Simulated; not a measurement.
# Te on Ta(110), shortbridge start, 2x2 cell: work function, bands and core levels, part 3 of 6

What would XPS and UPS show for Te on Ta(110), shortbridge start, 2x2 cell?

DFT, PBE, plane-wave PAW, default files, scalar-relativistic.

So far, work function, upper face (eV): step 2 (the clean face) 4.79; step 3 (relaxation) 4.66.

### Step 4. Layer-resolved bands, DOS and potential

This is the main run. States are solved along the surface zone's path and weighed by where they lie along the normal, since photoemission sees the top layers. The cell holds 4 small cells, so the bands are unfolded.

The input, input.yaml:

```yaml
crystal:
  lattice:
    - [6.62, 0.0, 0.0]
    - [3.31, 4.6810468915, 0.0]
    - [0.0, 0.0, 24.0715703372]
  atoms:
    - { symbol: Te, position: [0.2500194564, -0.0001352662, 0.689508242] }
    - { symbol: Ta, position: [-0.0248517772, 0.0014426157, 0.6015029727] }
    - { symbol: Ta, position: [0.5244278713, -0.0008539026, 0.6014850523] }
    - { symbol: Ta, position: [0.0083540196, 0.4878575956, 0.5998966138] }
    - { symbol: Ta, position: [0.4915695152, 0.5122307947, 0.5998691507] }
    - { symbol: Ta, position: [0.7500306226, 0.5000279872, 0.5058123534] }
    - { symbol: Ta, position: [0.2499312199, 0.5000076759, 0.5054688534] }
    - { symbol: Ta, position: [0.7499185596, 0.0001040307, 0.5035208997] }
    - { symbol: Ta, position: [0.2499324421, 9.09473e-05, 0.5077674262] }
    - { symbol: Ta, position: [0.0, 0.0, 0.408802721] }
    - { symbol: Ta, position: [0.5, 0.0, 0.408802721] }
    - { symbol: Ta, position: [0.0, 0.5, 0.408802721] }
    - { symbol: Ta, position: [0.5, 0.5, 0.408802721] }
    - { symbol: Ta, position: [0.75, 0.5, 0.311570865] }
    - { symbol: Ta, position: [0.25, 0.5, 0.311570865] }
    - { symbol: Ta, position: [0.75, 0.0, 0.311570865] }
    - { symbol: Ta, position: [0.25, 0.0, 0.311570865] }
kpoints:
  mp_grid: { grid: [8, 8, 1] }
scf:
  occupations: { method: fermi_dirac, width: 0.05 }
  n_extra_bands: 21
hamiltonian:
  xc: pbe
  pseudopotentials: { kind: paw }
output:
  forces: true
  write_potential: true
  volumetric_format: []
  efg: { contact_densities: true }
  dos:
    projected:
      site_lists:
        adsorbate: [0]
        layer_1: [1, 2, 3, 4]
        layer_2: [5, 6, 7, 8]
        layer_3: [9, 10, 11, 12]
        other_layers: [13, 14, 15, 16]
    de: 0.05
    e_range: [-30, 12]
    method: { smearing: { sigma: 0.15, scheme: gaussian } }
  eigenstates:
    kpoints:
      - [0.0, 0.0, 0.0]
      - [-0.125, 0.0, 0.0]
      - [-0.25, 0.0, 0.0]
      - [-0.375, 0.0, 0.0]
      - [0.5, 0.0, 0.0]
      - [0.375, 0.0, 0.0]
      # [... 26 more points ...]
      - [-0.14285714, 0.14285714, 0.0]
      - [-0.07142857, 0.07142857, 0.0]
    e_range: [-8.0, 4.0]
    unfold:
      supercell_matrix: [[2, 0, 0], [0, 2, 0], [0, 0, 1]]
      layers:
        axis: 3
        edges: [0.1454, 0.433543, 0.433643, 0.56531, 0.56541, 0.855678]
efield:
  axis: 3
  dipole_correction: true
```

On the command line:

```console
> dft run input.yaml --threads 8 --pin off --max-ram 20480MiB --backend cpu --events-out ev --progress --plain --runs-dir out
```

Numbers of over 12 decimals in the logs are rounded to 6 here.

What it wrote:

```text
[...]
Te, Ta: output.efg is read without spin–orbit coupling, which moves field gradients at and beside such atoms by some per cent and up to a factor of two; PAW files take it under magnetization.noncollinear and magnetization.spin_orbit
[...]
Crystal: 17 atoms, lattice volume = 745.943 Å³
Basis set: ecut = 420 eV, 14641 PW (Γ), exchange–correlation on 90×80×324 points (8 copies of the dense FFT grid, shifted against one another)
Bands: 133, of which v1, the nominal top of the filled ones, is band 112 counted from 1 (111 counted from 0)
Symmetry: 1 space group operations
[...]
k-points: 34 of 64 (time reversal used)
[...]
SCF iter   1: F=—  HF=-165889.713611 eV  |F-HF|=—  |Δ(HF+E_count)|=         —  Δρ=5.13e-3  dr2=4.38e0  ethr=1.77e-3  p=0.066 e·Å  D=1.61e-2 V/Å  ΔV_dip=-0.39 eV  dr2_dipole=8.72e-1  V_vac-E_F(+/−)=4.66/5.05 eV  ⟨swp⟩=9.9  Hψ=21102  notcnv=0  defer=98
[...]
SCF iter   8: F=-165889.607367 eV  HF=-165889.607367 eV  |F-HF|=5.53e-10  |Δ(HF+E_count)|=   2.26e-7  Δρ=1.57e-6  dr2=5.07e-8  ethr=4.46e-11  p=0.030 e·Å  D=7.36e-3 V/Å  ΔV_dip=-0.18 eV  dr2_dipole=1.59e-8  V_vac-E_F(+/−)=4.66/4.84 eV  ⟨swp⟩=25.0  Hψ=41751  notcnv=0
SCF 1 converged in 8 iterations: F = -165889.607367 eV  dr2 = 5.07e-8
[...]
efield: sawtooth ramp at fractional position 0.9505 (kept from the solve that this one continues, or follows in the run), width 0.1000; the density the first Hamiltonian is built on has a dipole p = 0.030 e·Å; the dipole correction subtracts the counter field D = 7.36e-3 V/Å, which shifts the + side's vacuum level by -0.18 eV against the − side's; the planar-averaged density in the ramp window peaks in size at 6.0e-6 e/Å³
[...]
SCF converged after 8 iterations
Free energy (F): -165889.607367 eV
[...]
Internal energy: -165889.425781 eV  (E = F + TS)
E sigma→0 (E₀):  -165889.516574 eV
Entropy (-TS):   -0.181586 eV (-10.682 meV/atom)
Fermi energy:    5.041720 eV
Dipole field:    D = 0.007448 V/Å  (p = 0.030702 e·Å, saw-weighted, corrected)
Work function:   Φ+ = 4.6637 eV   Φ− = 4.8429 eV
[...]
--- Forces (eV/Å), atoms counted from 1 ---
  atom   1  Te     0.00064285     0.00014203     0.00902440
  atom   2  Ta    -0.00655255    -0.01121681     0.00501334
  atom   3  Ta     0.00991308    -0.00220734     0.00866361
  atom   4  Ta    -0.00924915     0.01170673     0.00367041
  atom   5  Ta     0.00604004    -0.00418251     0.00806580
  atom   6  Ta    -0.00285696     0.00281867     0.02544155
  atom   7  Ta     0.00165759     0.00465278     0.02732249
  atom   8  Ta     0.00173752    -0.00040573     0.05088474
  atom   9  Ta    -0.00015459    -0.00322373    -0.01469445
  atom  10  Ta     0.05156036     0.00548384    -0.47832830
  atom  11  Ta    -0.05236884    -0.00489122    -0.47859794
  atom  12  Ta    -0.00001934     0.01472675    -0.42110679
  atom  13  Ta    -0.00057442    -0.01329418    -0.42142746
  atom  14  Ta    -0.00006325     0.00008084     0.41103581
  atom  15  Ta     0.00019481     0.00020624     0.42458146
  atom  16  Ta    -0.00003745     0.00004145     0.38077973
  atom  17  Ta     0.00012956    -0.00043841     0.45969880
  max |Σ_I F_I| component: 2.72e-5 eV/Å
--- PAW observables at the nuclei: V_zz in 10²¹ V/m², potentials from the cell's mean, atoms counted from 1 ---
  atom   1  Te V_zz =   +11.763288   η = 0.0330   by run symmetry: allowed
            electrostatic potential = -8644.637282 V   contact ρ = 1468730.088169 e/Å³
  atom   2  Ta V_zz =   -21.455111   η = 0.3075   by run symmetry: allowed
            electrostatic potential = -14483.954325 V   contact ρ = 8154559.900332 e/Å³
  atom   3  Ta V_zz =   -21.419188   η = 0.3085   by run symmetry: allowed
            electrostatic potential = -14483.954839 V   contact ρ = 8154559.921282 e/Å³
  atom   4  Ta V_zz =   +21.204303   η = 0.3689   by run symmetry: allowed
            electrostatic potential = -14483.715193 V   contact ρ = 8154568.219607 e/Å³
  atom   5  Ta V_zz =   +21.214454   η = 0.3758   by run symmetry: allowed
            electrostatic potential = -14483.717790 V   contact ρ = 8154568.291501 e/Å³
  atom   6  Ta V_zz =    +8.241958   η = 0.5320   by run symmetry: allowed
            electrostatic potential = -14484.400480 V   contact ρ = 8154553.638917 e/Å³
  atom   7  Ta V_zz =    +7.784255   η = 0.6204   by run symmetry: allowed
            electrostatic potential = -14484.429473 V   contact ρ = 8154554.234431 e/Å³
  atom   8  Ta V_zz =    -3.368998   η = 0.3076   by run symmetry: allowed
            electrostatic potential = -14484.485643 V   contact ρ = 8154562.006966 e/Å³
  atom   9  Ta V_zz =   +10.122989   η = 0.5113   by run symmetry: allowed
            electrostatic potential = -14484.185215 V   contact ρ = 8154554.424914 e/Å³
  atom  10  Ta V_zz =    +3.058727   η = 0.3051   by run symmetry: allowed
            electrostatic potential = -14484.280987 V   contact ρ = 8154557.220363 e/Å³
  atom  11  Ta V_zz =    +3.058000   η = 0.3049   by run symmetry: allowed
            electrostatic potential = -14484.281068 V   contact ρ = 8154557.226164 e/Å³
  atom  12  Ta V_zz =    -6.229195   η = 0.6399   by run symmetry: allowed
            electrostatic potential = -14484.294917 V   contact ρ = 8154554.729696 e/Å³
  atom  13  Ta V_zz =    -6.229163   η = 0.6446   by run symmetry: allowed
            electrostatic potential = -14484.294482 V   contact ρ = 8154554.715085 e/Å³
  atom  14  Ta V_zz =   -16.611986   η = 0.5609   by run symmetry: allowed
            electrostatic potential = -14483.684877 V   contact ρ = 8154575.371569 e/Å³
  atom  15  Ta V_zz =   -16.679763   η = 0.5552   by run symmetry: allowed
            electrostatic potential = -14483.685783 V   contact ρ = 8154575.337594 e/Å³
  atom  16  Ta V_zz =   -16.752442   η = 0.5599   by run symmetry: allowed
            electrostatic potential = -14483.673738 V   contact ρ = 8154575.680552 e/Å³
  atom  17  Ta V_zz =   -16.628287   η = 0.6049   by run symmetry: allowed
            electrostatic potential = -14483.689759 V   contact ρ = 8154574.246796 e/Å³
--- Band table (eV; the first three rows and the last of 34) ---
  k-point 0: bands = [... 108 lower, 5.0442, 5.3059, 5.4095, 5.4750, 5.5796, 5.6266, 6.1319, 6.1501, ... 17 higher]
  k-point 1: bands = [... 108 lower, 5.0287, 5.2398, 5.4120, 5.4278, 5.6018, 5.6311, 5.8659, 5.9460, ... 17 higher]
  k-point 2: bands = [... 108 lower, 4.9413, 5.2364, 5.2513, 5.3016, 5.3649, 5.5349, 5.5883, 5.5981, ... 17 higher]
  k-point 33: bands = [... 108 lower, 4.6147, 4.6405, 4.7043, 4.7337, 4.7465, 4.9899, 5.0036, 5.1723, ... 17 higher]
```

Run time: 3.4 min. Hardware: 8 threads of Arm Neoverse V1, shared host; peak memory 6.2 GiB.

Reading the cycles: dr2 is the Hartree energy of the density residual (eV), the measure of convergence; HF is the Harris–Foulkes estimate of the energy, which meets the free energy F at convergence.

This step gave:

```yaml
free_energy: -165889.6074 eV
energy_at_zero_smearing: -165889.5166 eV
smearing_term_ts: 0.1816 eV
fermi_energy: 5.042 eV
share_of_occupied_states_in_no_projected_shell: 0.0175 of the occupied states in the window
dos_at_the_fermi_level: 22.21 states/eV/cell
work_function_upper_face: 4.665 eV
work_function_lower_face: 4.842 eV
```

A(k,E), total over k along the path and E. Zero: Fermi level.

Ten even steps from '_' (0.0 eV⁻¹) to '@' (5.8 eV⁻¹), each cell a mean:
```
______--______--++**====--____..::______--++::::::....::::__
..____..--....::**==::::--..____::::......==--::--..__::..::
--::____::++++++==**......--..____--++++**::......::::..::--
..::..__::**######--==::....--____--**##==....::--====::::..
----::::**++==##@@==::..::----::--**++==%%%%++====::::==----
--==##@@%%######++==....::--==%%@@######**@@**--::::--====--
::::**##++----====--==--::::--####==----====++==::==++**--::
**%%%%++====--::..::::::--**@@##++====------++**++++++++++**
**==::::..::::____--::..--**--::::..::..__..--++**++**++++**
::::....__________..--::..::::....________..::--==**##==::::
__......__________--==--::__......________..----++%%##--::__
::::::::________..--****--::::::..________..::--##::::++--::
--::......______::::--****--....::..______--::--..____::====
==--::::::..__..--..::--====--::::::____::::..::________--++
--==--__::::::--..::::....--++::..::--::::..::____________::
____::::..::::....____________::....::::..__..______________
____......__..__..::__________....________::..______________
______::..____....______________..::____::__________________
________..::::..::__________________::::..::________________
________..____..__________________..____..__________________
________..::....__________________::......__________________
__________..::______________________..::____________________
```
Columns: k along the path (Å⁻¹) from 0 to 5.89 (not evenly spaced); rows upwards: E (eV) from -7.7 to 2.13.

A(k,E), top over k along the path and E. Zero: Fermi level.

Values in eV⁻¹, 12 rows by 16 columns, each cell a mean:
```
0.17 0.26 0.29 0.16 0.89 0.82 0.66 0.17 0.31 0.23 0.26 0.70 0.35 0.35 0.34 0.21
0.43 0.18 0.42 0.60 0.80 0.54 0.27 0.40 0.16 0.49 0.58 0.39 0.36 0.57 0.41 0.45
0.44 0.63 0.79 0.85 0.99 0.42 0.34 0.47 0.68 0.79 0.89 0.98 0.58 0.53 0.77 0.47
0.45 0.74 0.78 0.82 0.69 0.48 0.33 0.51 0.75 0.78 0.83 0.73 0.69 0.57 0.79 0.48
0.81 0.68 0.49 0.39 0.27 0.37 0.49 0.79 0.65 0.47 0.37 0.41 0.76 0.76 0.59 0.78
0.61 0.55 0.28 0.23 0.33 0.64 0.62 0.59 0.50 0.26 0.24 0.38 0.63 0.92 0.79 0.63
0.37 0.28 0.20 0.11 0.28 0.59 0.59 0.34 0.27 0.17 0.12 0.34 0.62 0.54 0.55 0.48
0.66 0.40 0.31 0.20 0.39 0.43 0.63 0.64 0.37 0.28 0.22 0.31 0.30 0.12 0.18 0.56
0.10 0.32 0.25 0.40 0.25 0.13 0.06 0.13 0.30 0.30 0.38 0.28 0.10 0.05 0.04 0.06
0.02 0.10 0.25 0.12 0.18 0.03 0.02 0.03 0.15 0.22 0.15 0.15 0.02 0.02 0.02 0.02
0.02 0.02 0.12 0.22 0.07 0.01 0.02 0.02 0.04 0.14 0.21 0.07 0.01 0.00 0.01 0.02
0.01 0.01 0.05 0.10 0.01 0.00 0.01 0.01 0.01 0.07 0.09 0.01 0.00 0.00 0.00 0.01
```
Columns: k along the path (Å⁻¹) from 0 to 5.89 (not evenly spaced); rows upwards: E (eV) from -7.7 to 2.13.

A(k,E), middle over k along the path and E. Zero: Fermi level.

Ten even steps from '0' (0.00 eV⁻¹) to '9' (2.10 eV⁻¹), each cell a mean:
```
000100025323200010001311111110
100121113311200012110210210101
110026662400020003666100111111
110026885221111003785112100011
431255459211232135447843110124
346864333511235785333652111353
125632134254222653113454333631
578433221112358643233335545555
642211100211363221210123456556
110000000111111000000023467321
001000000321100100000133598210
111100000374211210000113832611
111110001227611111000213100342
531121012013552112002113000056
352012220121146101332021000002
002101110000000200110010000000
001000000300000210000210000000
000310001000000121001000000000
000011112000000010110300000000
000010010000000011001000000000
000012120000000002112000000000
000001300000000000220000000000
```
Columns: k along the path (Å⁻¹) from 0 to 5.89 (not evenly spaced); rows upwards: E (eV) from -7.7 to 2.13.

A(k,E), bottom over k along the path and E. Zero: Fermi level.

Ten even steps from '_' (0.00 eV⁻¹) to '@' (2.82 eV⁻¹), each cell a mean:
```
______==______--++##------____..--______::==::::::..__::::__
::____..--......**==..::--..____::::______++====--..__::..::
--::____::========++......==..____--====++::____..::::..::--
..::..__::++****##--++--....--____--****==..__::==****----..
::--::..++++==##@@**--..::::--..::++++++%%##++==++::..++::::
::--##@@%%%%%%%%++--......::--@@@@%%%%%%##@@**--::::--==--::
..::**%%++----====------....::%%%%++----==++++==::--++++--..
**%%##++====--::..--....--**@@**======--::--++**++++++==++**
++--..........____::::..::++::..........____--####**++====**
__________________..::..____________________..----++**--..__
____..____________::----::____..____________::..==**++--::__
------::________..--++**++------..________....::==....==----
==::......______::..::++**--....::..______::..::______..--==
----::::::..__..::__..::------....::____::......________::--
..--::__..::::::__::..____..--......----::..::____________..
____..::__::::....____________::....::::..__________________
______....__..__....__________....________::..______________
______......__....______________..::____::__________________
__________::::....__________________----....________________
________..____..________________________..__________________
________....__..__________________........__________________
__________..::______________________....____________________
```
Columns: k along the path (Å⁻¹) from 0 to 5.89 (not evenly spaced); rows upwards: E (eV) from -7.7 to 2.13.

Peaks of A(k,E) at the labelled points: for each region the eleven nearest the zero at most, each over 6 % of that point's highest, less those above the energy where the solved bands run out; weight and spread sum the levels within three half widths or 0.3 eV, so near peaks share levels. Peaks of the spectral function, the first 40 of 202 rows:

```tsv
point	weight on	E (eV)	A (1/eV)	weight near the peak	rms spread of levels (eV)
(½,0)	total	-2.2	2.066	0.708	0.072
(½,0)	total	-2.06	2.021	0.708	0.072
(½,0)	total	-1.46	10.94	3.614	0.075
(½,0)	total	-0.82	1.893	0.437	0.078
(½,0)	total	-0.46	1.138	0.344	0.126
(½,0)	total	-0.02	4.283	1.548	0.114
(½,0)	total	0.26	1.361	1.313	0.208
(½,0)	total	0.54	1.329	0.547	0.129
(½,0)	total	1.12	2.788	1.518	0.09
(½,0)	total	1.28	4.025	1.518	0.09
(½,0)	top	-2.08	1.293	0.556	0.07
(½,0)	top	-1.7	0.688	0.502	0.103
(½,0)	top	-1.44	1.911	0.678	0.106
(½,0)	top	-1.06	0.338	0.157	0.096
(½,0)	top	-0.82	0.586	0.157	0.096
(½,0)	top	-0.48	0.51	0.14	0.074
(½,0)	top	-0.12	0.743	0.274	0.096
(½,0)	top	0.38	0.313	0.144	0.11
(½,0)	top	0.54	0.408	0.144	0.11
(½,0)	top	1.12	1.279	0.38	0.062
(½,0)	top	1.76	0.268	0.072	0.063
(½,0)	middle	-3.24	0.746	0.192	0.068
(½,0)	middle	-2.06	0.481	0.113	0.062
(½,0)	middle	-1.46	3.818	1.232	0.072
(½,0)	middle	-0.82	0.707	0.165	0.07
(½,0)	middle	-0.02	2.077	0.653	0.095
(½,0)	middle	0.26	0.497	0.625	0.181
(½,0)	middle	0.54	0.415	0.18	0.127
(½,0)	middle	1.12	0.577	0.295	0.092
(½,0)	middle	1.3	0.767	0.295	0.092
(½,0)	bottom	-3.66	1.24	0.441	0.075
(½,0)	bottom	-3.54	1.359	0.869	0.182
(½,0)	bottom	-3.24	2.969	0.78	0.05
(½,0)	bottom	-1.44	5.34	1.702	0.058
(½,0)	bottom	-0.82	0.599	0.115	0.051
(½,0)	bottom	-0.1	1.564	0.575	0.081
(½,0)	bottom	-0.04	1.585	0.575	0.081
(½,0)	bottom	0.26	0.624	0.468	0.207
(½,0)	bottom	0.54	0.505	0.222	0.136
(½,0)	bottom	1.3	2.78	0.842	0.063
```

The DOS has structure finer than the step of the table below, so its rows give means over 0.5 eV, whole bins alone (the curve runs from -13.0 to 1.93 eV). Peaks (eV: height): total -10.97: 7.08, -2.98: 17.5, -1.38: 29.8; Ta 5d -2.88: 13.6, -1.38: 28.2; Ta 6s -10.97: 0.680, -4.28: 4.25, -3.67: 3.97, -0.17: 2.46; Te 5p -3.08: 1.35, -2.17: 2.41; Ta 6p* -0.07: 1.63, 0.42: 1.36, 1.02: 1.52.

* holds the states left over by the projection beside any projected weight of its own. Table of DOS by E, zero at the Fermi level; means over each step; values in states/eV/cell:

```tsv
E (eV)	total	Ta 5d	Ta 6s	Te 5p	Ta 6p*	Te 5s
-12.0	0	0	0	0	0	0
-11.5	0.0742	0.00534	0.00758	4.2e-4	4.7e-4	0.0604
-11.0	3.80	0.285	0.366	0.0206	0.0249	3.10
-10.5	0.128	0.00992	0.0118	6.8e-4	8.6e-4	0.105
-10.0	0	0	0	0	0	0
-9.5	0	0	0	0	0	0
-9.0	0	0	0	0	0	0
-8.5	0	0	0	0	0	0
-8.0	3.2e-4	0	3.1e-4	0	3.0e-6	0
-7.5	0.304	0.00196	0.293	0.00113	0.00353	0.00510
-7.0	0.891	0.0105	0.849	0.00407	0.0154	0.0123
-6.5	1.10	0.0366	1.02	0.00858	0.0275	0.0132
-6.0	1.94	0.132	1.69	0.0317	0.0543	0.0338
-5.5	2.27	0.231	1.88	0.0526	0.0725	0.0292
-5.0	3.43	0.676	2.49	0.121	0.108	0.0356
-4.5	5.85	2.16	3.17	0.316	0.150	0.0490
-4.0	10.5	5.82	3.63	0.742	0.202	0.0656
-3.5	13.1	8.35	3.17	1.26	0.258	0.0579
-3.0	16.4	12.4	2.39	1.20	0.330	0.0217
-2.5	13.3	10.4	1.16	1.40	0.294	0.0120
-2.0	12.1	9.47	0.551	1.76	0.303	0.0168
-1.5	22.8	21.2	0.445	0.529	0.538	0.00970
-1.0	26.0	23.7	0.976	0.493	0.835	0.00959
-0.5	25.3	21.6	1.99	0.476	1.20	0.0122
0.0	22.3	18.6	1.98	0.260	1.44	0.0140
0.5	12.9	10.4	1.04	0.166	1.25	0.00828
1.0	10.8	8.60	0.669	0.202	1.32	0.00209
1.5	10.6	9.00	0.628	0.197	0.762	0.00162
```

Sums over each group's atoms; a table of it gives point samples, which can step over narrow peaks. DOS of the group against E, zero at the Fermi level; 7 of 10 lines; values in states/eV:

```tsv
E (eV)	other layers: Ta 5d	layer 1: Ta 5d	layer 3: Ta 5d	layer 2: Ta 5d	adsorbate: Te 5p	other layers: Ta 6s	layer 1: Ta 6s
-12	0	0	0	0	0	0	0
-11	0	0.362	5.6e-5	0.00489	0.0265	4.1e-6	0.464
-10	0	0	0	0	0	0	0
-9	0	0	0	0	0	0	0
-8	0	0	0	0	0	0	0
-7	0.00289	0.00515	0.00136	0.00143	0.00429	0.127	0.0964
-6	0.0333	0.0472	0.0255	0.0266	0.0323	0.410	0.375
-5	0.144	0.206	0.163	0.183	0.123	0.602	0.665
-4	0.773	1.47	1.63	1.89	0.698	0.814	0.916
-3	2.92	2.56	3.90	3.45	1.22	0.876	0.401
-2	1.94	2.99	1.70	2.54	1.79	0.180	0.202
-1	6.52	5.69	5.83	5.69	0.505	0.307	0.251
0	5.42	5.33	3.91	3.83	0.254	0.755	0.590
1	2.43	2.89	1.71	1.72	0.213	0.280	0.212
```

[end of part 3 of 6]

[Logs are printed without paths, hosts, clocks, repeated set-up lines and the standing remarks that a program may print on its own settings, such as how far it seeks lower states.]

[Hosts, paths, dates, database ids (printed as entryN), source tags and the programs' standing remarks are cut or masked in the printed files.]

[Maps of the electrostatic potential energy from the program leave out the sawtooth potential of an applied field or a dipole correction, so their vacuum need not be flat; work functions include it.]
